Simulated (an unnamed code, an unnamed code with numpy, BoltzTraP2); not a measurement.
# Carriers in Na3SeBr (invented, antiperovskite type), part 2 of 2

Aim: where do the bands of Na3SeBr (invented, antiperovskite type) have their extrema, how heavy are electrons and holes, and what Seebeck coefficient follows?

unnamed code; DFT LDA, scalar-relativistic, plane waves, PAW.

So far, gap on the ground-state mesh (eV): step 2 (a first look on a coarse mesh) 1.81; step 3 (relaxing the structure) 2.24; step 5 (tighter thresholds) 2.24; step 7 (curvature at the band edges) 2.24.

## 8. Boltzmann transport at constant relaxation time

The bands are interpolated by star functions and summed on a fine mesh. With rigid bands and one relaxation time τ, the Seebeck coefficient is free of τ and the conductivities scale with it.

This step: DFT LDA, scalar-relativistic, plane waves, PAW (unnamed code with numpy post-processing).

Numbers from this step:

| Item | Value |
| --- | --- |
| hole density-of-states mass at 300 K | 5.6 m_e, all valleys |
| electron density-of-states mass at 300 K | 0.272 m_e, all valleys; rough where light |
| gap used | 2.236 eV |

Rigid bands, constant relaxation time; rows that the mesh does not resolve are left out; x, y and z agree. Transport, by row, the first 40 of 47 rows:

| T (K) | doping (cm^-3, + holes) | mu - E_VBM (eV) | S x (uV/K) | sigma/tau x (1/(Ω m s)) | kappa_e/tau x (W/(m K s)) | S² sigma/tau x (W/(m K² s)) | R_H, B along z (cm³/C) | Lorenz number (1e-8 V²/K²) | conductivity mass (m_e) | minority/majority carriers | mean S with tau ~ 1/DOS (uV/K) |
| --- | --- | --- | --- | --- | --- | --- | --- | --- | --- | --- | --- |
| 300 | -1.00e21 | 3.183 | -10.2 | 5.69e19 | 4.16e14 | 5.88e9 | -0.00619 | 2.44 | 0.495 | 1.10e-54 | 0.4 |
| 300 | -3.00e20 | 2.725 | -22.9 | 2.15e19 | 1.56e14 | 1.13e10 | -0.0208 | 2.42 | 0.393 | 1.80e-46 | -9 |
| 300 | -1.00e20 | 2.493 | -41.8 | 8.22e18 | 5.84e13 | 1.44e10 | -0.0625 | 2.37 | 0.343 | 4.40e-42 | -23.6 |
| 300 | -3.00e19 | 2.356 | -83.6 | 2.75e18 | 1.82e13 | 1.92e10 | -0.208 | 2.2 | 0.308 | 3.00e-39 | -54.6 |
| 300 | -1.00e19 | 2.287 | -146 | 9.60e17 | 5.90e12 | 2.05e10 | -0.629 | 2.05 | 0.293 | 1.30e-37 | -108.8 |
| 300 | -3.00e18 | 2.239 | -234.2 | 2.96e17 | 1.71e12 | 1.62e10 | -2.09 | 1.92 | 0.285 | 2.70e-36 | -191.5 |
| 300 | -1.00e18 | 2.206 | -324 | 9.98e16 | 5.61e11 | 1.05e10 | -6.26 | 1.87 | 0.282 | 2.90e-35 | -279.1 |
| 300 | -1.00e17 | 2.144 | -520.2 | 1.00e16 | 5.57e10 | 2.72e9 | -62.5 | 1.85 | 0.281 | 3.20e-33 | -474.2 |
| 300 | 1.00e17 | 0.2096 | 923 | 8.86e14 | 5.66e9 | 7.55e8 | 107 | 2.13 | 3.18 | 3.20e-33 | 851 |
| 300 | 1.00e18 | 0.1501 | 724.7 | 8.86e15 | 5.66e10 | 4.65e9 | 10.7 | 2.13 | 3.18 | 3.20e-35 | 652.7 |
| 300 | 3.00e18 | 0.1216 | 630.1 | 2.66e16 | 1.70e11 | 1.05e10 | 3.56 | 2.13 | 3.18 | 3.50e-36 | 558.1 |
| 300 | 1.00e19 | 0.0903 | 526.6 | 8.85e16 | 5.66e11 | 2.45e10 | 1.07 | 2.13 | 3.18 | 3.20e-37 | 454.6 |
| 300 | 3.00e19 | 0.0614 | 432.7 | 2.65e17 | 1.70e12 | 4.96e10 | 0.356 | 2.14 | 3.19 | 3.40e-38 | 360.7 |
| 300 | 1.00e20 | 0.0286 | 331.5 | 8.78e17 | 5.69e12 | 9.65e10 | 0.106 | 2.16 | 3.21 | 2.90e-39 | 259.7 |
| 300 | 3.00e20 | -0.0044 | 244.1 | 2.59e18 | 1.72e13 | 1.54e11 | 0.0348 | 2.21 | 3.26 | 2.70e-40 | 172.2 |
| 300 | 1.00e21 | -0.0495 | 163 | 8.24e18 | 5.78e13 | 2.19e11 | 0.00979 | 2.34 | 3.42 | 1.40e-41 | 88.2 |
| 600 | -1.00e21 | 3.179 | -20.5 | 5.65e19 | 8.10e14 | 2.39e10 | -0.0062 | 2.39 | 0.499 | 2.50e-27 | -0.6 |
| 600 | -3.00e20 | 2.719 | -45 | 2.14e19 | 3.02e14 | 4.33e10 | -0.0208 | 2.36 | 0.396 | 6.00e-23 | -18.6 |
| 600 | -1.00e20 | 2.483 | -81.6 | 8.08e18 | 1.08e14 | 5.39e10 | -0.0627 | 2.23 | 0.349 | 1.70e-20 | -46.2 |
| 600 | -3.00e19 | 2.335 | -147.9 | 2.64e18 | 3.23e13 | 5.79e10 | -0.209 | 2.03 | 0.32 | 1.00e-18 | -104.4 |
| 600 | -1.00e19 | 2.249 | -227.7 | 9.13e17 | 1.06e13 | 4.73e10 | -0.629 | 1.93 | 0.309 | 1.60e-17 | -180.4 |
| 600 | -3.00e18 | 2.176 | -325.4 | 2.78e17 | 3.13e12 | 2.94e10 | -2.1 | 1.88 | 0.304 | 2.20e-16 | -276.1 |
| 600 | -1.00e18 | 2.116 | -418.2 | 9.30e16 | 1.04e12 | 1.63e10 | -6.29 | 1.87 | 0.303 | 2.10e-15 | -368.3 |
| 600 | -1.00e17 | 1.995 | -615.8 | 9.32e15 | 1.04e11 | 3.54e9 | -62.9 | 1.86 | 0.302 | 2.20e-13 | -565.6 |
| 600 | 1.00e17 | 0.488 | 1041 | 7.41e14 | 7.59e9 | 8.03e8 | 80.6 | 1.71 | 3.8 | 2.20e-13 | 963.4 |
| 600 | 1.00e18 | 0.3689 | 842.7 | 7.41e15 | 7.59e10 | 5.26e9 | 8.06 | 1.71 | 3.8 | 2.20e-15 | 765 |
| 600 | 3.00e18 | 0.3121 | 748.1 | 2.22e16 | 2.28e11 | 1.24e10 | 2.69 | 1.71 | 3.8 | 2.40e-16 | 670.4 |
| 600 | 1.00e19 | 0.2498 | 644.4 | 7.41e16 | 7.58e11 | 3.08e10 | 0.805 | 1.71 | 3.8 | 2.20e-17 | 566.7 |
| 600 | 3.00e19 | 0.1927 | 550 | 2.22e17 | 2.27e12 | 6.72e10 | 0.268 | 1.7 | 3.81 | 2.40e-18 | 472.4 |
| 600 | 1.00e20 | 0.1297 | 447 | 7.38e17 | 7.54e12 | 1.47e11 | 0.0797 | 1.7 | 3.82 | 2.10e-19 | 369.9 |
| 600 | 3.00e20 | 0.0708 | 354.4 | 2.20e18 | 2.23e13 | 2.76e11 | 0.026 | 1.69 | 3.85 | 2.30e-20 | 278.6 |
| 600 | 1.00e21 | 0.0017 | 257 | 7.14e18 | 7.12e13 | 4.72e11 | 0.00723 | 1.66 | 3.95 | 1.80e-21 | 186.5 |
| 900 | -3.00e20 | 2.71 | -66.4 | 2.11e19 | 4.31e14 | 9.32e10 | -0.0209 | 2.27 | 0.4 | 6.00e-15 | -29.9 |
| 900 | -1.00e20 | 2.465 | -116.6 | 7.90e18 | 1.50e14 | 1.07e11 | -0.0629 | 2.12 | 0.357 | 4.20e-13 | -70.2 |
| 900 | -3.00e19 | 2.301 | -195.5 | 2.54e18 | 4.49e13 | 9.70e10 | -0.21 | 1.97 | 0.333 | 1.20e-11 | -144.3 |
| 900 | -1.00e19 | 2.193 | -281.3 | 8.68e17 | 1.48e13 | 6.87e10 | -0.631 | 1.9 | 0.325 | 1.40e-10 | -228 |
| 900 | -3.00e18 | 2.091 | -381.7 | 2.63e17 | 4.43e12 | 3.83e10 | -2.1 | 1.87 | 0.322 | 1.80e-9 | -327.4 |
| 900 | -1.00e18 | 2.003 | -475.3 | 8.79e16 | 1.48e12 | 1.99e10 | -6.31 | 1.87 | 0.321 | 1.60e-8 | -420.8 |
| 900 | -1.00e17 | 1.823 | -673.3 | 8.80e15 | 1.48e11 | 3.99e9 | -63.1 | 1.86 | 0.32 | 1.70e-6 | -618.6 |
| 900 | 1.00e17 | 0.7913 | 1087 | 6.44e14 | 7.18e9 | 7.60e8 | 60.4 | 1.24 | 4.38 | 1.70e-6 | 1032 |

Mean of the diagonal. Table of Seebeck coefficient by p-type doping:

| p-type doping (cm^-3) | 300 K (μV/K) | 600 K (μV/K) | 900 K (μV/K) |
| --- | --- | --- | --- |
| 1.0e17 | 923 | 1041 | 1087 |
| 1.0e18 | 725 | 843 | 888 |
| 3.0e18 | 630 | 748 | 794 |
| 1.0e19 | 527 | 644 | 690 |
| 3.0e19 | 433 | 550 | 595 |
| 1.0e20 | 332 | 447 | 492 |
| 3.0e20 | 244 | 354 | 398 |
| 1.0e21 | 163 | 257 | 296 |

The density of states has structure finer than the step of the table below, so its rows give means over 0.2 eV, whole bins alone (the curve runs from -1.5 to 3.72 eV). Peaks (eV: height): -1.12: 11.0, -0.44: 11.2, -0.20: 22.1.

Density of states against energy, zero at the valence-band maximum; means over each step:

| energy (eV) | density of states (states/eV/cell) |
| --- | --- |
| -1.4 | 6.54 |
| -1.2 | 7.47 |
| -1.0 | 5.25 |
| -0.8 | 0.902 |
| -0.6 | 4.97 |
| -0.4 | 9.03 |
| -0.2 | 13.5 |
| 0.0 | 1.51 |
| 0.2 | 0 |
| 0.4 | 0 |
| 0.6 | 0 |
| 0.8 | 0 |
| 1.0 | 0 |
| 1.2 | 0 |
| 1.4 | 0 |
| 1.6 | 0 |
| 1.8 | 0 |
| 2.0 | 0 |
| 2.2 | 0.00790 |
| 2.4 | 0.0686 |
| 2.6 | 0.124 |
| 2.8 | 0.180 |
| 3.0 | 0.234 |
| 3.2 | 0.310 |
| 3.4 | 0.408 |
| 3.6 | 0.538 |

Settings: bands on 10×10×10 points, 416 star functions (5 a point), sums on 70×70×70; no shift of the gap.

The thermal density-of-states mass of electrons, 0.27 mₑ, agrees with 0.28 mₑ from the curvature and the valley count.

## 9. The same bands in BoltzTraP2

A public code on the same bands checks the own sums.

This step: DFT LDA, scalar-relativistic, plane waves, PAW; rigid bands, constant relaxation time (BoltzTraP2 26.3.1).

Launch:

```bash
btp2 -vv -n 4 interpolate -m 8 -e -0.11 -E 0.11 boltztrap.boltztrap
btp2 -vv -n 4 integrate interpolation.bt2 300:1000:300
```

Elapsed: 3.6 s, on 4 threads of Arm Neoverse V2, shared host; peak memory 0.49 GiB; 3.5 s of CPU time.

Resolved: 1.6 or more steps of the interpolation mesh to the thermal or Fermi wavevector, and some 400 points in the thermal shell; interpolated between the rows of .condtens and .halltens to the stated doping; x, y and z agree. Transport, by row:

| T (K) | doping (cm^-3, + holes) | mu - E_VBM (eV) | S x (uV/K) | sigma/tau x (1/(Ω m s)) | kappa_e/tau x (W/(m K s)) | R_H xyz, B along z (cm³/C) | resolved by the mesh |
| --- | --- | --- | --- | --- | --- | --- | --- |
| 300 | -1.00e21 | 3.185 | -17.1 | 5.53e19 | 4.18e14 | -0.00641 | yes |
| 300 | -3.00e20 | 2.725 | -27.9 | 2.12e19 | 1.58e14 | -0.021 | no |
| 300 | -1.00e20 | 2.489 | -37.2 | 8.37e18 | 5.56e13 | -0.0615 | no |
| 300 | -3.00e19 | 2.356 | -92 | 2.84e18 | 1.81e13 | -0.201 | no |
| 300 | -1.00e19 | 2.287 | -146.6 | 9.64e17 | 6.14e12 | -0.626 | no |
| 300 | -1.00e18 | 2.206 | -326.4 | 9.75e16 | 5.69e11 | -6.41 | no |
| 300 | 1.00e18 | 0.1506 | 722.5 | 8.87e15 | 5.70e10 | 10.8 | yes |
| 300 | 1.00e19 | 0.0908 | 524.6 | 8.87e16 | 5.73e11 | 1.08 | yes |
| 300 | 3.00e19 | 0.0619 | 430.7 | 2.66e17 | 1.72e12 | 0.358 | yes |
| 300 | 1.00e20 | 0.029 | 329.7 | 8.79e17 | 5.77e12 | 0.107 | yes |
| 300 | 3.00e20 | -0.0041 | 242.9 | 2.59e18 | 1.75e13 | 0.0354 | yes |
| 300 | 1.00e21 | -0.0494 | 163.3 | 8.22e18 | 5.82e13 | 0.00985 | yes |
| 600 | -1.00e21 | 3.18 | -21.9 | 5.60e19 | 8.17e14 | -0.00625 | yes |
| 600 | -3.00e20 | 2.719 | -45.7 | 2.13e19 | 3.01e14 | -0.0209 | yes |
| 600 | -1.00e20 | 2.48 | -78.6 | 8.06e18 | 1.08e14 | -0.063 | yes |
| 600 | -3.00e19 | 2.335 | -149.3 | 2.70e18 | 3.16e13 | -0.205 | no |
| 600 | -1.00e19 | 2.249 | -230.4 | 9.24e17 | 1.05e13 | -0.62 | yes |
| 600 | -1.00e18 | 2.116 | -421.2 | 9.36e16 | 1.04e12 | -6.24 | yes |
| 600 | 1.00e18 | 0.3692 | 842.2 | 7.41e15 | 7.60e10 | 8.12 | yes |
| 600 | 1.00e19 | 0.25 | 644 | 7.41e16 | 7.62e11 | 0.811 | yes |
| 600 | 3.00e19 | 0.193 | 549.5 | 2.22e17 | 2.28e12 | 0.27 | yes |
| 600 | 1.00e20 | 0.13 | 446.6 | 7.38e17 | 7.57e12 | 0.0803 | yes |
| 600 | 3.00e20 | 0.071 | 354.1 | 2.20e18 | 2.24e13 | 0.0262 | yes |
| 600 | 1.00e21 | 0.0018 | 256.8 | 7.14e18 | 7.13e13 | 0.00727 | yes |
| 900 | -1.00e21 | 3.172 | -31.7 | 5.57e19 | 1.18e15 | -0.00625 | yes |
| 900 | -3.00e20 | 2.709 | -66.6 | 2.11e19 | 4.29e14 | -0.0209 | yes |
| 900 | -1.00e20 | 2.463 | -115.1 | 7.88e18 | 1.51e14 | -0.0631 | yes |
| 900 | -3.00e19 | 2.3 | -195.2 | 2.56e18 | 4.43e13 | -0.208 | yes |
| 900 | -1.00e19 | 2.192 | -282 | 8.76e17 | 1.46e13 | -0.624 | yes |
| 900 | -1.00e18 | 2.003 | -476.4 | 8.86e16 | 1.45e12 | -6.25 | yes |
| 900 | 1.00e18 | 0.6129 | 888.2 | 6.44e15 | 7.08e10 | 6.07 | yes |
| 900 | 1.00e19 | 0.4343 | 689.9 | 6.44e16 | 7.08e11 | 0.606 | yes |
| 900 | 3.00e19 | 0.3489 | 595.3 | 1.93e17 | 2.12e12 | 0.202 | yes |
| 900 | 1.00e20 | 0.255 | 491.7 | 6.42e17 | 7.06e12 | 0.0601 | yes |
| 900 | 3.00e20 | 0.1683 | 397.6 | 1.92e18 | 2.10e13 | 0.0197 | yes |
| 900 | 1.00e21 | 0.0698 | 295.5 | 6.29e18 | 6.83e13 | 0.00553 | yes |

Where its mesh resolves the carriers it lies within 7 µV/K of the own sums, in the mean over directions.

## 10. Transport again, with the gap or the interpolation changed

Another number of star functions tests whether the interpolation has settled.

This step: DFT LDA, scalar-relativistic, plane waves, PAW (unnamed code with numpy post-processing).

This step gave:

```yaml
hole_density_of_states_mass_at_300_k: 5.59 m_e, all valleys
electron_density_of_states_mass_at_300_k: 0.27 m_e, all valleys; rough where light
```

Mean of the diagonal. Table of Seebeck coefficient by n-type doping:

| n-type doping (cm^-3) | 300 K (μV/K) | 600 K (μV/K) | 900 K (μV/K) |
| --- | --- | --- | --- |
| 1.0e17 | -521 | -616 | -673 |
| 1.0e18 | -325 | -418 | -475 |
| 3.0e18 | -235 | -326 | -382 |
| 1.0e19 | -146 | -228 | -281 |
| 3.0e19 | -83.5 | -148 | -196 |
| 1.0e20 | -41.9 | -81.7 | -117 |
| 3.0e20 | -22.8 | -45.1 | -66.4 |
| 1.0e21 | -10.3 | -20.5 | - |

Mean of the diagonal. Seebeck coefficient against p-type doping:

(Unchanged from step 8.)

Settings: bands on 10×10×10 points, 922 star functions (12 a point), sums on 90×90×90; no shift of the gap.

For p-type 1e18 cm⁻³ at 900 K the Seebeck coefficient goes from 888 to 888 µV/K.

## 11. Summary of results

```
gap                                                      : 2.236 eV, direct
valence-band maximum                                     : Γ
conduction-band minimum                                  : Γ
electron masses (mₑ)                                     : 0.275, 0.275, 0.275
hole masses along [100], from the top branch down (mₑ)   : 2.79, 2.79, 0.383
hole masses along [111], from the top branch down (mₑ)   : 3.25, 3.25, 0.369
Seebeck coefficient at 300 K, n-type 1e19 cm⁻³ (x, y, z) : -146, -146, -146 µV/K
Seebeck coefficient at 300 K, p-type 1e19 cm⁻³ (x, y, z) : 527, 527, 527 µV/K
```

**Reading.** Na3SeBr (invented, antiperovskite type) has a direct gap of 2.24 eV at this level, from Γ to Γ, with conductivity masses of 0.28 mₑ (from the curvature) for electrons and 3.2 mₑ (thermal average) for holes. The conduction valley is nearly isotropic. The valence top is 3-fold degenerate, so holes have several branches whose masses depend on direction. Spin–orbit coupling, left out here, would split a branch off, which lowers the hole density of states and the p-type Seebeck coefficient. At 1e20 cm⁻³ and 300 K the power factor over τ is larger for holes, by a factor of 6.7; equal relaxation times are assumed, which favours heavy bands. BoltzTraP2 and the finer own interpolation differ by 0 µV/K in the median over 29 shared points, 7 at most. Between 1e17 and 1e18 cm⁻³ the Seebeck coefficient of holes falls by 198 µV/K, the (k/e) ln 10 = 198 µV/K a decade of a non-degenerate gas. Semilocal functionals usually give gaps that are too small, and light masses that are too light along with them. Spin–orbit coupling is left out, which can shift and split bands of the heavier elements. The structure was built on a prototype and is not known to exist; its stability against other structures was not tested. A zone-centre mode is imaginary: this structure is unstable and would distort.

[Launcher and loader lines and one remark on files are left out of these logs.]

[Logs are printed without paths, hosts, clocks, repeated set-up lines and the standing remarks that a program may print on its own settings, such as how far it seeks lower states.]

[Hosts, paths, dates, database ids (printed as entryN), source tags and the programs' standing remarks are cut or masked in the printed files.]
